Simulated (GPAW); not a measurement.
**Near-edge structure at the S K edge of TlS (R-3m)**

How does the S K edge of TlS (R-3m) move when the bonds are compressed or stretched?

Calculated with GPAW 26.7.0; X-ray absorption from dipole matrix elements to empty bands, plane-wave PAW LDA, without spin-orbit coupling.

### Step 1. The structure

Symmetry: R-3m, No. 166, trigonal system. The conventional cell has a = 4.003 Å, b = 4.003 Å, c = 21.911 Å, α = 90.00°, β = 90.00°, γ = 120.00°. Tl has 6 S at 3.16 Å nearest. Nearest to Tl lie 6 S at 2.75 Å. Nearest to S lie 6 Tl at 2.75 to 3.16 Å. Farther neighbours and most contacts between anions are not listed.

As a file:

```xyz
4
Lattice="2.0013 1.1555 7.3035 -2.0013 1.1555 7.3035 0.0000 -2.3109 7.3035" Properties=species:S:1:pos:R:3 pbc="T T T"
Tl    0.0000    0.0000   10.9553
Tl    0.0000    0.0000    0.0000
S     0.0000    0.0000    5.8040
S     0.0000    0.0000   16.1065
```

### Step 2. The field without a hole

A plain self-consistent run shows whether there is a gap, which decides the set-up of the core-hole run.

scf.py reads:

```python
import numpy as np
from ase import Atoms
from ase.parallel import parprint, paropen
from gpaw import GPAW, PW, FermiDirac, Mixer, MixerDif, setup_paths
from gpaw.test import gen
setup_paths.insert(0, '.')
gen('S', name='nch1s', xcname='LDA', corehole=(1, 0, 0), write_xml=True)
from gpaw.mpi import world
world.barrier()

atoms = Atoms('Tl2S2',
    cell=[[2.00133425, 1.15547087, 7.30351667],
     [-2.00133425, 1.15547087, 7.30351667],
     [0, -2.31094174, 7.30351667]],
    scaled_positions=[[0.5, 0.5, 0.5],
     [0, 0, 0],
     [0.26489654, 0.26489654, 0.26489654],
     [0.73510346, 0.73510346, 0.73510346]],
    pbc=True)
atoms.calc = calc = GPAW(legacy_gpaw=True, mode=PW(430), xc='LDA', setups={2: 'nch1s'},
    kpts={'size': (7, 7, 7), 'gamma': True}, occupations=FermiDirac(0.05),
    charge=0, mixer=Mixer(0.1, 5, 50), maxiter=150,
    convergence={'density': 0.0001}, txt='scf.txt')
energy = atoms.get_potential_energy() + calc.get_reference_energy()
ef = calc.get_fermi_level()
out = dict(energy=energy, fermi=ef, forces=atoms.get_forces().tolist())
parprint(f'all-electron energy {energy:.4f} eV, Fermi level {ef:.4f} eV')
ev = np.array([[calc.get_eigenvalues(k, s) for k in range(len(calc.get_ibz_k_points()))] for s in range(calc.get_number_of_spins())])
out['homo'], out['lumo'], out['counts'] = ev[ev < ef].max(), ev[ev > ef].min(), sorted(set((ev < ef).sum((0, 2)).tolist()))
out['filled'] = (ev[:, 0] < ef).sum(1).tolist()
import json
with paropen('out.json', 'w') as f:
    json.dump(out, f)
```

The run is started by

```bash
$ OMP_NUM_THREADS=1 mpirun -n 2 gpaw python scf.py
```

Numbers of over 12 decimals in the logs are rounded to 6 here.

Output:

```text
Input parameters:
  convergence: {density: 0.0001}
  kpts: {gamma: True,
         size: (7, 7, 7)}
  maxiter: 150
  mixer: {backend: pulay,
          beta: 0.1,
          method: separate,
          nmaxold: 5,
          weight: 50}
  mode: {ecut: 430.0,
         name: pw}
  occupations: {fixmagmom: False,
                name: fermi-dirac,
                width: 0.05}
  setups: {2: nch1s}

Initialize ...

[... PAW data sets ...]

Reference energy: -1121144.842922  # eV

Spin-paired calculation

[... convergence settings ...]
Symmetries present (total): 2
  [... symmetry matrices ...]

343 k-points: 7 x 7 x 7 Monkhorst-Pack grid
100 k-points in the irreducible part of the Brillouin zone
       k-points in crystal coordinates                weights
   0:     0.00000000    0.00000000    0.00000000          1/343
   1:     0.00000000    0.00000000    0.14285714          2/343
   2:     0.00000000    0.00000000    0.28571429          2/343
   3:     0.00000000    0.00000000    0.42857143          2/343
   4:     0.14285714   -0.14285714    0.00000000          2/343
   5:     0.14285714   -0.14285714    0.14285714          4/343
   6:     0.14285714   -0.14285714    0.28571429          4/343
   7:     0.14285714   -0.14285714    0.42857143          4/343
   8:     0.14285714    0.00000000   -0.42857143          4/343
   9:     0.14285714    0.00000000   -0.28571429          4/343
          ...
  99:     0.42857143    0.42857143    0.42857143          2/343

Wave functions: Plane wave expansion
  Cutoff energy: 430.000 eV
  Number of coefficients (min, max): 2029, 2073
  Pulay-stress correction: 0.000000 eV/Ang^3 (de/decut=0.000000)
  Using FFTW library
  Wavefunction extrapolation:
    Improved wavefunction reuse through dual PAW basis

Occupation numbers: Fermi-Dirac:
  width: 0.0500  # eV

Eigensolver
   Davidson(niter=2)

Densities:
  Coarse grid: 40*40*40 grid
  Fine grid: 80*80*80 grid
  Total Charge: 0.000000

Density mixing:
  Method: separate
  Backend: pulay
  Linear mixing parameter: 0.1
  old densities: 5
  Width of damping distribution: 1.1
  Damping of long wavelength oscillations: 50

[... Hamiltonian set-up ...]
Number of atoms: 4
Number of atomic orbitals: 26
Number of bands in calculation: 26
Number of valence electrons: 38
Bands to converge: occupied

... initialized

Initializing position-dependent things.

Density initialized from atomic densities
Creating initial wave functions:
  26 bands from LCAO basis set

       S

       Tl

       S

       Tl

Atomic positions and initial magnetic moments

Positions:
   0 Tl     0.000000    0.000000   10.955275    ( 0.0000,  0.0000,  0.0000)
   1 Tl     0.000000    0.000000    0.000000    ( 0.0000,  0.0000,  0.0000)
   2 S      0.000000   -0.000000    5.804029    ( 0.0000,  0.0000,  0.0000)
   3 S     -0.000000    0.000000   16.106521    ( 0.0000,  0.0000,  0.0000)

Unit cell:
           periodic     x           y           z      points  spacing
  1. axis:    yes    2.001334    1.155471    7.303517    40     0.0856
  2. axis:    yes   -2.001334    1.155471    7.303517    40     0.0856
  3. axis:    yes    0.000000   -2.310942    7.303517    40     0.0856

  Lengths:   7.660405   7.660405   7.660405
  Angles:   30.289319  30.289319  30.289319

Effective grid spacing dv^(1/3) = 0.1166

iter:   1   -17.144766
iter:   2   -16.869048   -1.80  -1.24
iter:   3   -16.517719   -1.61  -1.33
iter:   4   -16.512376   -3.16  -1.70
iter:   5   -16.503695c  -3.36  -1.77
iter:   6   -16.501523c  -4.05  -2.60
iter:   7   -16.501418c  -5.22  -2.97
iter:   8   -16.501389c  -5.50  -3.10
iter:   9   -16.501384c  -5.50  -3.21
iter:  10   -16.501383c  -6.00  -3.61
iter:  11   -16.501381c  -7.14  -4.00
iter:  12   -16.501379c  -6.54  -4.05c
iter:  13   -16.501379c  -7.33  -4.17c
iter:  14   -16.501378c  -7.72c -4.28c

Converged after 14 iterations.

Dipole moment: (-0.000000, -0.000000, -0.000000) |e|*Ang

Energy contributions relative to reference atoms: (reference = -1121144.842922)

Kinetic:        +15.384551
Potential:      -15.202051
External:        +0.000000
XC:             -16.888001
Entropy (-ST):   -0.002939
Local:           +0.205592
SIC:             +0.000000
--------------------------
Free energy:    -16.502848
Extrapolated:   -16.501378

Showing only first 2 kpts
 Kpt  Band  Eigenvalues  Occupancy
  0    17      4.41423    2.00000
  0    18      4.41423    2.00000
  0    19      7.12831    0.00000
  0    20      7.52670    0.00000

  1    17      4.30405    2.00000
  1    18      4.41340    2.00000
  1    19      6.52590    0.00000
  1    20      8.31590    0.00000

Fermi level: 5.23580

No gap
No difference between direct/indirect transitions

Forces in eV/Ang:
  0 Tl    0.00000   -0.00000   -0.00000
  1 Tl    0.00000    0.00000    0.00000
  2 S     0.00000    0.00000   -0.03645
  3 S     0.00000   -0.00000    0.03645
Scalar-relativistic atomic LDA calculation for S (Sulfur, Z=16)
Core hole in 1s state (1s occupation: 2.0)
450 radial gridpoints.
|------------------------------------------------|
|------------------------------------------------|
[... the atom generator's iteration count ...]

Energy contributions:
-------------------------
Kinetic:     +398.923399
XC:           -24.210329
Potential:   -772.509196
-------------------------
Total:       -397.796126

state      eigenvalue         ekin         rmax
-----------------------------------------------
1s^2.0 :   -88.078630   121.519046        0.063
2s^2.0 :    -7.745453    18.438857        0.389
2p^6.0 :    -5.751715    17.606302        0.325
3s^2.0 :    -0.634959     2.788351        1.406
3p^4.0 :    -0.261139     1.948270        1.598
-----------------------------------------------
(units: Bohr and Hartree)

Generating PAW setup
Kinetic energy of the core from tauc = 386.637961
Cutoffs:
rc(s)=1.840
rc(p)=1.850
rc(d)=1.700
rc(vbar)=1.720
rc(comp)=1.430
rc(nct)=1.850

Kinetic energy of the core states: 385.553617
Charge: 0.0
Core electrons: 10.0
Valence electrons: 6.0
Pseudo-core charge: 0.059824
Shape function alpha=4.890
Pseudo-electron charge 6.430847
state    eigenvalue         norm
--------------------------------
3s(2) :    -0.634959     1.191395
*s    :     0.365041
3p(4) :    -0.261139     0.997058
*p    :     0.738861
*d    :     0.000000
--------------------------------

Diagonalizing with gridspacing h=0.050

state   all-electron     PAW
-------------------------------
3s:      -0.634959    -0.635587
3p:      -0.261139    -0.261554
*d:                    0.043150
*f:                    0.074695
-------------------------------
all-electron energy -1121161.3443 eV, Fermi level 5.2358 eV
```

Run time: 2 min. Hardware: 2 MPI ranks of Arm Neoverse V2, shared host; peak memory 0.31 GiB; 4.1 min of CPU time.

The mesh shows no gap, so the system is treated as a metal and the core electron is put at the Fermi level (neutral cell).

### Step 3. Reference energy of the supercell

The photon energy needs a difference of total energies, so the cell and mesh of the coming hole run are first run without a hole.

scf.py: that of step 2 with these lines changed.

```diff
@@ -10,13 +10,21 @@
 
-atoms = Atoms('Tl2S2',
-    cell=[[2.00133425, 1.15547087, 7.30351667],
-     [-2.00133425, 1.15547087, 7.30351667],
-     [0, -2.31094174, 7.30351667]],
-    scaled_positions=[[0.5, 0.5, 0.5],
+atoms = Atoms('Tl6S6',
+    cell=[[0, 6.93282521, 0],
+     [6.00400275, 3.4664126, 0],
+     [-2.00133425, -1.15547087, -7.30351667]],
+    scaled_positions=[[0, 0.5, 0.5],
+     [0.33333333, 0.83333333, 0.5],
+     [0.66666667, 0.16666667, 0.5],
      [0, 0, 0],
-     [0.26489654, 0.26489654, 0.26489654],
-     [0.73510346, 0.73510346, 0.73510346]],
+     [0.33333333, 0.33333333, 0],
+     [0.66666667, 0.66666667, 0],
+     [0, 0.73510346, 0.20531038],
+     [0.33333333, 0.06843679, 0.20531038],
+     [0.66666667, 0.40177013, 0.20531038],
+     [0, 0.26489654, 0.79468962],
+     [0.33333333, 0.59822987, 0.79468962],
+     [0.66666667, 0.93156321, 0.79468962]],
     pbc=True)
-atoms.calc = calc = GPAW(legacy_gpaw=True, mode=PW(430), xc='LDA', setups={2: 'nch1s'},
-    kpts={'size': (7, 7, 7), 'gamma': True}, occupations=FermiDirac(0.05),
+atoms.calc = calc = GPAW(legacy_gpaw=True, mode=PW(430), xc='LDA', setups={6: 'nch1s'},
+    kpts={'size': (3, 3, 3), 'gamma': True}, occupations=FermiDirac(0.1),
     charge=0, mixer=Mixer(0.1, 5, 50), maxiter=150,
```

Output:

```text
Input parameters:
  convergence: {density: 0.0001}
  kpts: {gamma: True,
         size: (3, 3, 3)}
  maxiter: 150
  mixer: {backend: pulay,
          beta: 0.1,
          method: separate,
          nmaxold: 5,
          weight: 50}
  mode: {ecut: 430.0,
         name: pw}
  occupations: {fixmagmom: False,
                name: fermi-dirac,
                width: 0.1}
  setups: {6: nch1s}

Initialize ...

[...]
3s(2) :    -0.634959     1.191395
*s    :     0.365041
3p(4) :    -0.261139     0.997058
*p    :     0.738861
*d    :     0.000000
--------------------------------

Diagonalizing with gridspacing h=0.050

state   all-electron     PAW
-------------------------------
3s:      -0.634959    -0.635587
3p:      -0.261139    -0.261554
*d:                    0.043150
*f:                    0.074695
-------------------------------
all-electron energy -3363484.0087 eV, Fermi level 5.3488 eV
[key lines of the parts left out:]
Converged after 13 iterations.
Dipole moment: (0.000000, 0.000000, 0.000000) |e|*Ang
Free energy:    -49.505776
Fermi level: 5.34883
```

The job ended after 68 s (2 MPI ranks; peak memory 0.34 GiB; 2.3 min of CPU time).

Reference energy: -3363484.009 eV with the cores included.

(Part 1 of 3 ends here.)

[Banner, clock and machine lines of the logs are left out without a mark of their own.]

[Logs are printed without paths, hosts, clocks, repeated set-up lines and the standing remarks that a program may print on its own settings, such as how far it seeks lower states.]

[Hosts, paths, dates, database ids (printed as entryN), source tags and the programs' standing remarks are cut or masked in the printed files.]

[Lists of maxima count a maximum above −3 eV only where it reaches 4 % of the highest in the window and stands out from its surroundings by 2 % of it (1.5 % where it reaches 55 %); shoulders and weaker maxima are passed over, and of the rest the first, up to two pre-edge ones and the few strongest are named.]
